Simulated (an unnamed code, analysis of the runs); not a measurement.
# linear Nb chain: one bond drawn out, part 3 of 3

Wanted: the passage from contact to tunnelling in a linear Nb chain.

unnamed code; DFT revPBE, plane waves, PAW; relaxation of a chain's period (the session's first sound run).

So far, conductance of the junction (G₀): step 4 (transmission, stretch of the bond -0.2 Å, k-mesh 1×1×5) 5.73; step 5 (stretch of the bond 0.3 Å) 5.39; step 7 (stretch of the bond 0.7 Å) 3.54; step 8 (stretch of the bond 1.2 Å) 1.83.

## (9) The open system, stretch of the bond 1.8 Å, k-mesh 1×1×5

Level of this step: DFT revPBE, plane waves, PAW; transmission of a junction in a chain (unnamed code).

The bond is now opened by 1.8 Å, the other bonds kept.

The cell differs from the one that the last finished run ended in (c 29.103 → 29.703 Å).

The input, input.yaml:

```yaml
crystal:
  lattice:
    - [7.5, 0.0, 0.0]
    - [0.0, 7.5, 0.0]
    - [0.0, 0.0, 29.7030506747]
  atoms:
    - { symbol: Nb, position: [0.5, 0.5, 0.0] }
    - { symbol: Nb, position: [0.5, 0.5, 0.078283347] }
    - { symbol: Nb, position: [0.5, 0.5, 0.156566694] }
    - { symbol: Nb, position: [0.5, 0.5, 0.234850041] }
    - { symbol: Nb, position: [0.5, 0.5, 0.313133388] }
    - { symbol: Nb, position: [0.5, 0.5, 0.391416735] }
    - { symbol: Nb, position: [0.5, 0.5, 0.530299918] }
    - { symbol: Nb, position: [0.5, 0.5, 0.608583265] }
    - { symbol: Nb, position: [0.5, 0.5, 0.686866612] }
    - { symbol: Nb, position: [0.5, 0.5, 0.765149959] }
    - { symbol: Nb, position: [0.5, 0.5, 0.843433306] }
    - { symbol: Nb, position: [0.5, 0.5, 0.921716653] }
kpoints:
  mp_grid: { grid: [1, 1, 5] }
scf:
  occupations: { method: fermi_dirac, width: 0.05 }
hamiltonian:
  xc: revpbe
output:
  transmission:
    e_range: [-2, 2]
    de: 0.035
    kmesh: [1, 1]
    reduced_basis: true
    leads: [[11, 0]]
  dos: { projected: true, e_range: [-4, 3] }
  write_potential: true
  write_density: true
  volumetric_format: npy
  elf: true
```

Command:

```bash
dft run input.yaml --threads 4 --pin off --max-ram 8192MiB --backend cpu --events-out ev --progress --plain --runs-dir out
```

Numbers of over 12 decimals in the logs are rounded to 6 here.

Output:

```text
[...]
Crystal: 12 atoms, lattice volume = 1670.797 Å³
Basis set: ecut = 420 eV, 32667 PW (Γ)
Bands: 94, of which v1, the nominal top of the filled ones, is band 78 counted from 1 (77 counted from 0)
Symmetry: 16 space group operations
[...]
k-points: 3 of 5
[...]
basis      : 497 plane waves across, 37 finite elements along
  points     : 1, standing for a mesh of 1 x 1
[...]
filled         : 58.4 meV over the level at which it is neutral
    channels       : 6.000000e0 a spin
[...]
junction   : crystal 0 to crystal 0, -0.46 to 26.91 Å
    transmission   : 1.124813e0 a spin
[...]
conductance    : 1.5436e14 S/m² at 300 K (1.5432e14 on every other energy)
[...]
resistance     : 5.2685e-3 Ω µm² beyond half of each lead's own
[key lines of the parts left out:]
SCF converged after 12 iterations
Free energy (F): -54635.045910 eV
Fermi energy:    -1.062489 eV
```

Wall time 25 s (4 threads of Intel Xeon 6975P-C (Granite Rapids), shared host); peak memory 2.5 GiB; 89 s of CPU time.

Table of transmission, one spin by energy, zero at the Fermi level:

```csv
energy (eV),"transmission, one spin"
-2.00,0.116
-1.90,0.139
-1.79,0.169
-1.69,0.205
-1.58,0.252
-1.48,0.346
-1.37,0.533
-1.23,0.651
-1.12,0.730
-1.02,0.817
-0.92,0.879
-0.81,0.908
-0.70,0.920
-0.60,0.933
-0.49,0.954
-0.39,0.984
-0.28,1.03
-0.18,1.06
-0.07,1.11
-0.01,1.12
0.07,1.12
0.17,1.10
0.28,1.09
0.38,1.08
0.48,1.08
0.59,1.08
0.69,1.08
0.80,1.09
0.91,1.09
1.01,1.10
1.11,1.11
1.22,1.12
1.36,1.14
1.47,1.15
1.57,1.16
1.60,1.16
1.68,1.16
1.78,1.15
1.89,1.13
1.99,1.13
```

The conductance is 1.12 G₀, with 6 channels a spin open in the lead. The conductance is 0.61 times that of the last run that gave one. The lead's Hamiltonian steps by 13.5 meV, which the program lets pass, though it counts in the error estimate.

## (10) Landauer integrals

This step: Landauer integrals over the computed T(E), interpolated linearly between its energies (analysis of the runs above).

This step gave:

| Quantity | Value |
| --- | --- |
| conductance at 300 K, interpolated from T(E) | 1.120 G₀ |
| thermopower at 300 K | -0.4295 μV/K |
| Lorenz number over L0 | 0.9894 |

T(E) held rigid; rough near sharp steps of T(E). Table of conductance at 300 K by shift of the leads' level:

```csv
shift of the leads' level (eV),conductance at 300 K (G₀)
-1.65,0.221
-1.55,0.276
-1.45,0.393
-1.40,0.475
-1.30,0.600
-1.20,0.673
-1.10,0.751
-1.05,0.791
-0.95,0.859
-0.85,0.898
-0.75,0.915
-0.65,0.927
-0.60,0.934
-0.50,0.954
-0.40,0.982
-0.30,1.02
-0.20,1.06
-0.15,1.08
-0.05,1.11
0.05,1.12
0.15,1.10
0.20,1.10
0.30,1.09
0.40,1.08
0.50,1.08
0.60,1.08
0.65,1.08
0.75,1.08
0.85,1.09
0.95,1.10
1.05,1.11
1.10,1.11
1.20,1.12
1.30,1.13
1.40,1.14
1.45,1.15
1.55,1.15
1.65,1.15
```

T(E) held rigid; rough near sharp steps of T(E). The thermopower at 300 K by shift of the leads' level:

```csv
shift of the leads' level (eV),thermopower at 300 K (μV/K)
-1.65,-14.7
-1.55,-20.6
-1.40,-24.0
-1.30,-10.9
-1.20,-7.91
-1.10,-7.90
-0.95,-4.57
-0.85,-2.16
-0.75,-1.02
-0.65,-1.02
-0.50,-1.81
-0.40,-2.55
-0.30,-2.70
-0.15,-2.71
-0.05,-1.57
0.05,0.529
0.15,1.02
0.30,0.414
0.40,0.209
0.50,0.101
0.65,-0.121
0.75,-0.287
0.85,-0.427
0.95,-0.538
1.10,-0.661
1.20,-0.708
1.30,-0.707
1.40,-0.624
1.55,-0.265
1.65,0.171
```

The two levels move by half the bias each and T(E) is held rigid. Table of current from the zero-bias T(E) by bias:

```csv
bias (V),current from the zero-bias T(E) (μA)
0.000,0
0.100,8.67
0.200,17.3
0.300,25.8
0.400,34.2
0.500,42.5
0.600,50.7
0.700,58.8
0.800,66.8
0.900,74.8
1.000,82.7
1.100,90.6
1.200,98.4
1.300,106
1.400,114
1.500,122
1.600,129
1.700,137
1.800,145
1.900,152
2.000,160
```

The thermopower is -0.429 μV/K. The Lorenz ratio is 0.99, where the Wiedemann-Franz law gives 1. Moving the level by up to 0.1 eV either way gives -2.4 to 1.00 μV/K.

## (11) Transmission, stretch of the bond 2.5 Å, k-mesh 1×1×4

This step: DFT revPBE, plane waves, PAW; transmission of a junction in a chain (unnamed code).

The bond is now opened by 2.5 Å, the other bonds kept.

The cell differs from the one that the last finished run ended in (c 29.703 → 30.403 Å).

The input, input.yaml:

```yaml
crystal:
  lattice:
    - [7.5, 0.0, 0.0]
    - [0.0, 7.5, 0.0]
    - [0.0, 0.0, 30.4030506747]
  atoms:
    - { symbol: Nb, position: [0.5, 0.5, 0.0] }
    - { symbol: Nb, position: [0.5, 0.5, 0.076480951] }
    - { symbol: Nb, position: [0.5, 0.5, 0.152961902] }
    - { symbol: Nb, position: [0.5, 0.5, 0.229442852] }
    - { symbol: Nb, position: [0.5, 0.5, 0.305923803] }
    - { symbol: Nb, position: [0.5, 0.5, 0.382404754] }
    - { symbol: Nb, position: [0.5, 0.5, 0.541114295] }
    - { symbol: Nb, position: [0.5, 0.5, 0.617595246] }
    - { symbol: Nb, position: [0.5, 0.5, 0.694076197] }
    - { symbol: Nb, position: [0.5, 0.5, 0.770557148] }
    - { symbol: Nb, position: [0.5, 0.5, 0.847038098] }
    - { symbol: Nb, position: [0.5, 0.5, 0.923519049] }
kpoints:
  mp_grid: { grid: [1, 1, 4] }
scf:
  occupations: { method: fermi_dirac, width: 0.05 }
hamiltonian:
  xc: revpbe
output:
  transmission:
    e_range: [-2, 2]
    de: 0.035
    kmesh: [1, 1]
    reduced_basis: true
    leads: [[11, 0]]
  dos: { projected: true, e_range: [-4, 3] }
  write_potential: true
  write_density: true
  volumetric_format: npy
```

Output:

```text
[...]
Crystal: 12 atoms, lattice volume = 1710.172 Å³
Basis set: ecut = 420 eV, 33445 PW (Γ)
Bands: 94, of which v1, the nominal top of the filled ones, is band 78 counted from 1 (77 counted from 0)
Symmetry: 16 space group operations
[...]
k-points: 3 of 4
[...]
basis      : 497 plane waves across, 38 finite elements along
  points     : 1, standing for a mesh of 1 x 1
[...]
filled         : 48.2 meV over the level at which it is neutral
    channels       : 6.000000e0 a spin
[...]
junction   : crystal 0 to crystal 0, -0.46 to 27.61 Å
    transmission   : 6.682030e-1 a spin
[...]
conductance    : 9.2019e13 S/m² at 300 K (9.2026e13 on every other energy)
[...]
resistance     : 9.6574e-3 Ω µm² beyond half of each lead's own
[key lines of the parts left out:]
SCF converged after 13 iterations
Free energy (F): -54634.763579 eV
Fermi energy:    -1.121695 eV
```

It took 25 s on 4 threads; peak memory 2.6 GiB.

The conductance is 0.668 G₀, with 6 channels a spin open in the lead. The conductance is 0.60 times that of the last run that gave one. The lead's Hamiltonian steps by 11.6 meV, which the program lets pass, though it counts in the error estimate.

## (12) The open system, stretch of the bond 3.3 Å, k-mesh 1×1×4

The bond is now opened by 3.3 Å, the other bonds kept.

The cell differs from the one that the last finished run ended in (c 30.403 → 31.203 Å).

input.yaml, the sections that differ from step 11:

```yaml
crystal:
  lattice:
    - [7.5, 0.0, 0.0]
    - [0.0, 7.5, 0.0]
    - [0.0, 0.0, 31.2030506747]
  atoms:
    - { symbol: Nb, position: [0.5, 0.5, 0.0] }
    - { symbol: Nb, position: [0.5, 0.5, 0.074520093] }
    - { symbol: Nb, position: [0.5, 0.5, 0.149040185] }
    - { symbol: Nb, position: [0.5, 0.5, 0.223560278] }
    - { symbol: Nb, position: [0.5, 0.5, 0.29808037] }
    - { symbol: Nb, position: [0.5, 0.5, 0.372600463] }
    - { symbol: Nb, position: [0.5, 0.5, 0.552879445] }
    - { symbol: Nb, position: [0.5, 0.5, 0.627399537] }
    - { symbol: Nb, position: [0.5, 0.5, 0.70191963] }
    - { symbol: Nb, position: [0.5, 0.5, 0.776439722] }
    - { symbol: Nb, position: [0.5, 0.5, 0.850959815] }
    - { symbol: Nb, position: [0.5, 0.5, 0.925479907] }
# kpoints, scf, hamiltonian, output: as in step 11
```

Output:

```text
[...]
Crystal: 12 atoms, lattice volume = 1755.172 Å³
Basis set: ecut = 420 eV, 34361 PW (Γ)
Bands: 94, of which v1, the nominal top of the filled ones, is band 78 counted from 1 (77 counted from 0)
Symmetry: 16 space group operations
[...]
k-points: 3 of 4
[...]
basis      : 497 plane waves across, 39 finite elements along
  points     : 1, standing for a mesh of 1 x 1
[...]
filled         : 39.0 meV over the level at which it is neutral
    channels       : 6.000000e0 a spin
[...]
junction   : crystal 0 to crystal 0, -0.46 to 28.41 Å
    transmission   : 2.374734e-1 a spin
[...]
conductance    : 3.2774e13 S/m² at 300 K (3.2785e13 on every other energy)
[...]
resistance     : 2.9302e-2 Ω µm² beyond half of each lead's own
[key lines of the parts left out:]
SCF converged after 13 iterations
Free energy (F): -54634.626580 eV
Fermi energy:    -1.178970 eV
```

It took 25 s on 4 threads; peak memory 2.7 GiB; 90 s of CPU time.

The conductance is 0.238 G₀, with 6 channels a spin open in the lead. The conductance is 0.36 times that of the last run that gave one. The lead's Hamiltonian steps by 9.8 meV, which the program lets pass, though it counts in the error estimate.

## (13) The open system, stretch of the bond 4.2 Å, k-mesh 1×1×4

The bond is now opened by 4.2 Å, the other bonds kept.

The cell differs from the one that the last finished run ended in (c 31.203 → 32.103 Å).

input.yaml, the sections that differ from step 12:

```yaml
crystal:
  lattice:
    - [7.5, 0.0, 0.0]
    - [0.0, 7.5, 0.0]
    - [0.0, 0.0, 32.1030506747]
  atoms:
    - { symbol: Nb, position: [0.5, 0.5, 0.0] }
    - { symbol: Nb, position: [0.5, 0.5, 0.072430943] }
    - { symbol: Nb, position: [0.5, 0.5, 0.144861885] }
    - { symbol: Nb, position: [0.5, 0.5, 0.217292828] }
    - { symbol: Nb, position: [0.5, 0.5, 0.289723771] }
    - { symbol: Nb, position: [0.5, 0.5, 0.362154713] }
    - { symbol: Nb, position: [0.5, 0.5, 0.565414344] }
    - { symbol: Nb, position: [0.5, 0.5, 0.637845287] }
    - { symbol: Nb, position: [0.5, 0.5, 0.710276229] }
    - { symbol: Nb, position: [0.5, 0.5, 0.782707172] }
    - { symbol: Nb, position: [0.5, 0.5, 0.855138115] }
    - { symbol: Nb, position: [0.5, 0.5, 0.927569057] }
# kpoints, scf, hamiltonian, output: as in step 12
```

Output:

```text
[...]
Crystal: 12 atoms, lattice volume = 1805.797 Å³
Basis set: ecut = 420 eV, 35427 PW (Γ)
Bands: 94, of which v1, the nominal top of the filled ones, is band 78 counted from 1 (77 counted from 0)
Symmetry: 16 space group operations
[...]
k-points: 3 of 4
[...]
basis      : 497 plane waves across, 40 finite elements along
  points     : 1, standing for a mesh of 1 x 1
[...]
filled         : 34.9 meV over the level at which it is neutral
    channels       : 6.000000e0 a spin
[...]
junction   : crystal 0 to crystal 0, -0.46 to 29.31 Å
    transmission   : 5.179474e-2 a spin
[...]
conductance    : 7.1629e12 S/m² at 300 K (7.1669e12 on every other energy)
[...]
resistance     : 1.3840e-1 Ω µm² beyond half of each lead's own
[key lines of the parts left out:]
SCF converged after 13 iterations
Free energy (F): -54634.587182 eV
Fermi energy:    -1.241052 eV
```

The job ended after 30 s (4 threads; peak memory 2.7 GiB).

Transmission, one spin against energy, zero at the Fermi level:

```csv
energy (eV),"transmission, one spin"
-2.000,2.9e-4
-1.895,3.7e-4
-1.790,4.6e-4
-1.685,5.9e-4
-1.615,7.0e-4
-1.510,9.2e-4
-1.405,0.00196
-1.300,0.00381
-1.195,0.00535
-1.090,0.00756
-0.985,0.0108
-0.915,0.0133
-0.810,0.0166
-0.705,0.0193
-0.600,0.0219
-0.495,0.0253
-0.390,0.0298
-0.285,0.0355
-0.215,0.0397
-0.110,0.0460
-0.005,0.0518
0.100,0.0571
0.205,0.0623
0.310,0.0683
0.415,0.0755
0.485,0.0812
0.590,0.0909
0.695,0.102
0.800,0.115
0.905,0.128
1.010,0.143
1.115,0.157
1.185,0.167
1.290,0.182
1.395,0.197
1.500,0.213
1.605,0.230
1.710,0.247
1.815,0.266
1.885,0.279
```

The conductance is 0.0520 G₀, with 6 channels a spin open in the lead. The conductance is 0.22 times that of the last run that gave one. The lead's Hamiltonian steps by 9.0 meV, which the program lets pass, though it counts in the error estimate.

## (14) Comparing the runs

Times are for 4 threads of Intel Xeon 6975P-C (Granite Rapids), shared host. The series side by side:

```csv
no.,stretch of the bond (Å),conductance at 300 K (G₀),time,memory (GiB)
1,-0.2,5.726,25 s,2.4
2,0.3,5.391,26 s,2.4
3,0.7,3.541,28 s,2.5
4,1.2,1.826,22 s,2.5
5,1.8,1.121,25 s,2.5
6,2.5,0.6680,25 s,2.6
7,3.3,0.2379,25 s,2.7
8,4.2,0.05200,30 s,2.7
```

The runs together. Table of transmission by energy, zero at the Fermi level:

```csv
energy (eV),-0.2,0.3,1.2,1.8,3.3,4.2
-2.000,2.67,2.16,0.501,0.116,0.00281,2.9e-4
-1.790,2.75,2.37,0.660,0.169,0.00429,4.6e-4
-1.615,2.75,2.47,0.821,0.235,0.00624,7.0e-4
-1.405,3.29,2.73,1.09,0.471,0.0155,0.00196
-1.195,3.60,3.15,1.16,0.674,0.0372,0.00535
-0.985,3.69,3.31,1.22,0.842,0.0692,0.0108
-0.810,3.73,3.40,1.27,0.908,0.0997,0.0166
-0.600,3.77,3.48,1.33,0.933,0.123,0.0219
-0.390,4.45,3.89,1.42,0.984,0.156,0.0298
-0.215,5.60,5.14,1.59,1.05,0.195,0.0397
-0.005,5.73,5.40,1.85,1.12,0.237,0.0518
0.205,5.67,5.27,1.65,1.10,0.268,0.0623
0.415,5.62,5.14,1.54,1.08,0.303,0.0755
0.590,5.58,5.04,1.48,1.08,0.340,0.0909
0.800,5.49,4.86,1.43,1.09,0.392,0.115
1.010,5.38,4.69,1.45,1.10,0.443,0.143
1.185,5.29,4.60,1.49,1.12,0.480,0.167
1.395,5.18,4.54,1.56,1.14,0.519,0.197
1.605,5.06,4.50,1.60,1.16,0.553,0.230
1.815,4.79,4.31,1.57,1.14,0.585,0.266
```

## (15) The trend

This step: exponential fit of the tunnelling conductance (analysis of the runs above).

A straight line through the logarithm tests for exponential decay.

Conductance of the junction against stretch of one bond:

```csv
stretch of one bond (Å),conductance of the junction (G₀)
1.800,1.12
2.500,0.668
3.300,0.238
4.200,0.0520
```

Least-squares line through the logarithm of the conductance of the junction (ln values against stretch of one bond). The fit:

```csv
slope,intercept,r.m.s. residual,points
-1.292,2.641,0.1866,4
```

By hand, from the two widest gaps: β = ln(0.238 / 0.0520) / 0.9 Å = 1.69 per Å. With G ∝ exp(−2κd), κ = 0.845 Å⁻¹, and a flat barrier of ħ²κ²/2m = 3.81 eV·Å² × κ² = 2.72 eV would give it.

## (16) A varied input

This step: DFT revPBE, plane waves, PAW; transmission of a junction in a chain; changed: kpoints.mp_grid.grid = [1, 1, 4] (unnamed code).

The atoms of the transmission run (1.2 Å) are kept and the input is varied, to see whether the result depends on it.

input.yaml, the sections that differ from step 13:

```yaml
crystal:
  lattice:
    - [7.5, 0.0, 0.0]
    - [0.0, 7.5, 0.0]
    - [0.0, 0.0, 29.1030506747]
  atoms:
    - { symbol: Nb, position: [0.5, 0.5, 0.0] }
    - { symbol: Nb, position: [0.5, 0.5, 0.079897267] }
    - { symbol: Nb, position: [0.5, 0.5, 0.159794535] }
    - { symbol: Nb, position: [0.5, 0.5, 0.239691802] }
    - { symbol: Nb, position: [0.5, 0.5, 0.31958907] }
    - { symbol: Nb, position: [0.5, 0.5, 0.399486337] }
    - { symbol: Nb, position: [0.5, 0.5, 0.520616395] }
    - { symbol: Nb, position: [0.5, 0.5, 0.600513663] }
    - { symbol: Nb, position: [0.5, 0.5, 0.68041093] }
    - { symbol: Nb, position: [0.5, 0.5, 0.760308198] }
    - { symbol: Nb, position: [0.5, 0.5, 0.840205465] }
    - { symbol: Nb, position: [0.5, 0.5, 0.920102733] }
# kpoints, scf, hamiltonian, output: as in step 13
```

Output:

```text
[...]
Crystal: 12 atoms, lattice volume = 1637.047 Å³
Basis set: ecut = 420 eV, 32017 PW (Γ)
Bands: 94, of which v1, the nominal top of the filled ones, is band 78 counted from 1 (77 counted from 0)
Symmetry: 16 space group operations
[...]
k-points: 3 of 4
[...]
SCF iter   1: F=—  HF=-54636.219084 eV  |F-HF|=—  |Δ(HF+E_count)|=         —  Δρ=1.46e-2  dr2=5.19e1  ethr=1.77e-3  ⟨swp⟩=7.3  Hψ=1118  notcnv=0
[...]
SCF iter  12: F=-54635.440392 eV  HF=-54635.440392 eV  |F-HF|=1.45e-9  |Δ(HF+E_count)|=   3.38e-8  Δρ=1.48e-6  dr2=5.94e-8  ethr=6.41e-11  ⟨swp⟩=3.0  Hψ=721  notcnv=0
SCF 1 converged in 12 iterations: F = -54635.440392 eV  dr2 = 5.94e-8
[...]
transmission: 36 of 216 steps passed
transmission: 72 of 216 steps passed
[...]
transmission: 216 of 216 steps passed
[...]
SCF converged after 12 iterations
Free energy (F): -54635.440392 eV
[...]
Internal energy: -54635.150115 eV  (E = F + TS)
E sigma→0 (E₀):  -54635.295253 eV
Entropy (-TS):   -0.290277 eV (-24.190 meV/atom)
Fermi energy:    -1.010303 eV
[...]
--- Band table (eV) ---
  k-point 0: bands = [... 74 lower, -1.2326, -1.1824, -1.0720, -1.0352, -0.9881, -0.9528, -0.9528, -0.8988, ... 12 higher]
  k-point 1: bands = [... 74 lower, -1.2174, -1.1693, -1.0612, -1.0592, -1.0117, -0.8702, -0.8661, -0.8661, ... 12 higher]
  k-point 2: bands = [... 74 lower, -1.2003, -1.1548, -1.0860, -1.0337, -0.8430, -0.8026, -0.7807, -0.7801, ... 12 higher]
--- Transmission ---
  basis      : 497 plane waves across, 36 finite elements along
  points     : 1, standing for a mesh of 1 x 1
[...]
filled         : 53.2 meV over the level at which it is neutral
    channels       : 6.000000e0 a spin
[...]
junction   : crystal 0 to crystal 0, -0.46 to 26.31 Å
    transmission   : 1.845398e0 a spin
[...]
conductance    : 2.5144e14 S/m² at 300 K (2.5123e14 on every other energy)
[...]
resistance     : 2.7671e-3 Ω µm² beyond half of each lead's own
```

Wall time 22 s (4 threads); peak memory 2.5 GiB; 79 s of CPU time.

Residual by cycle:

cycle, log10 residual and a bar from the least value:
```
        1        1.7 ##############################
        2        1.4 #############################
        3        0.0 ########################
        4       -1.3 ####################
        5       -1.7 ###################
        6       -2.8 ###############
        7       -3.5 #############
        8       -4.6 #########
        9       -5.4 ######
       10       -5.9 #####
       11       -6.1 ####
       12       -7.2
```

The run finished with changed settings (kpoints.mp_grid.grid = [1, 1, 4]); it serves as a test.

## (17) A repeat with changed settings

This step: DFT revPBE, plane waves, PAW; transmission of a junction in a chain; changed: output.transmission.kpoints = [[0, 0]], output.transmission.kmesh = [4, 4], scf.max_iter = 60 (unnamed code).

The input of the transmission run (1.2 Å) is made doubtful on purpose.

input.yaml: that of step 16 with these lines changed.

```diff
@@ -19,5 +19,6 @@
 kpoints:
-  mp_grid: { grid: [1, 1, 4] }
+  mp_grid: { grid: [1, 1, 5] }
 scf:
   occupations: { method: fermi_dirac, width: 0.05 }
+  max_iter: 60
 hamiltonian:
@@ -28,5 +29,6 @@
     de: 0.035
-    kmesh: [1, 1]
+    kmesh: [4, 4]
     reduced_basis: true
     leads: [[11, 0]]
+    kpoints: [[0, 0]]
   dos: { projected: true, e_range: [-4, 3] }
```

Output:

```text
Error: inconsistent input (output.transmission.kmesh, output.transmission.kpoints): both name the wavevectors across the current: give one
```

It took 0.07 s on 4 threads; peak memory 0.1 GiB.

The program refused the input before any cycle.

The program's message: “Error: inconsistent input (output.transmission.kmesh, output.transmission.kpoints): both name the wavevectors across the current: give one”

The change that led to it: output.transmission.kpoints = [[0, 0]] and output.transmission.kmesh = [4, 4].

## (18) Results

| Quantity | Value |
| --- | --- |
| conductance, bond stretched by -0.2 Å | 5.73 G₀ |
| conductance, bond stretched by 0.3 Å | 5.39 G₀ |
| conductance, bond stretched by 0.7 Å | 3.54 G₀ |
| conductance, bond stretched by 1.2 Å | 1.83 G₀ |
| conductance, bond stretched by 1.8 Å | 1.12 G₀ |
| conductance, bond stretched by 2.5 Å | 0.668 G₀ |
| conductance, bond stretched by 3.3 Å | 0.238 G₀ |
| conductance, bond stretched by 4.2 Å | 0.0520 G₀ |
| mean slope of −ln G over the 4 widest gaps | 1.29 per Å, one decade in 1.78 Å |

The conductance falls from 5.73 G₀ to 0.0520 G₀ as the bond goes from -0.2 to 4.2 Å of stretch. The fit over the 4 widest gaps begins near contact or bends, so its slope of 1.29 per Å is a mean and no vacuum decay constant. The other bonds were kept at the relaxed length, so the jump to contact of a real chain is absent. Transport is coherent and elastic here: the atoms are frozen, so scattering by vibrations plays no part. A junction with open d shells ran without spin, and none was tried there; atoms at the junction may want a moment. The lead's cell of one atom keeps the chain straight and evenly spaced; a zigzag or dimerised form may lie lower.

[Logs are printed without paths, hosts, clocks, repeated set-up lines and the standing remarks that a program may print on its own settings, such as how far it seeks lower states.]

[Hosts, paths, dates, database ids (printed as entryN), source tags and the programs' standing remarks are cut or masked in the printed files.]
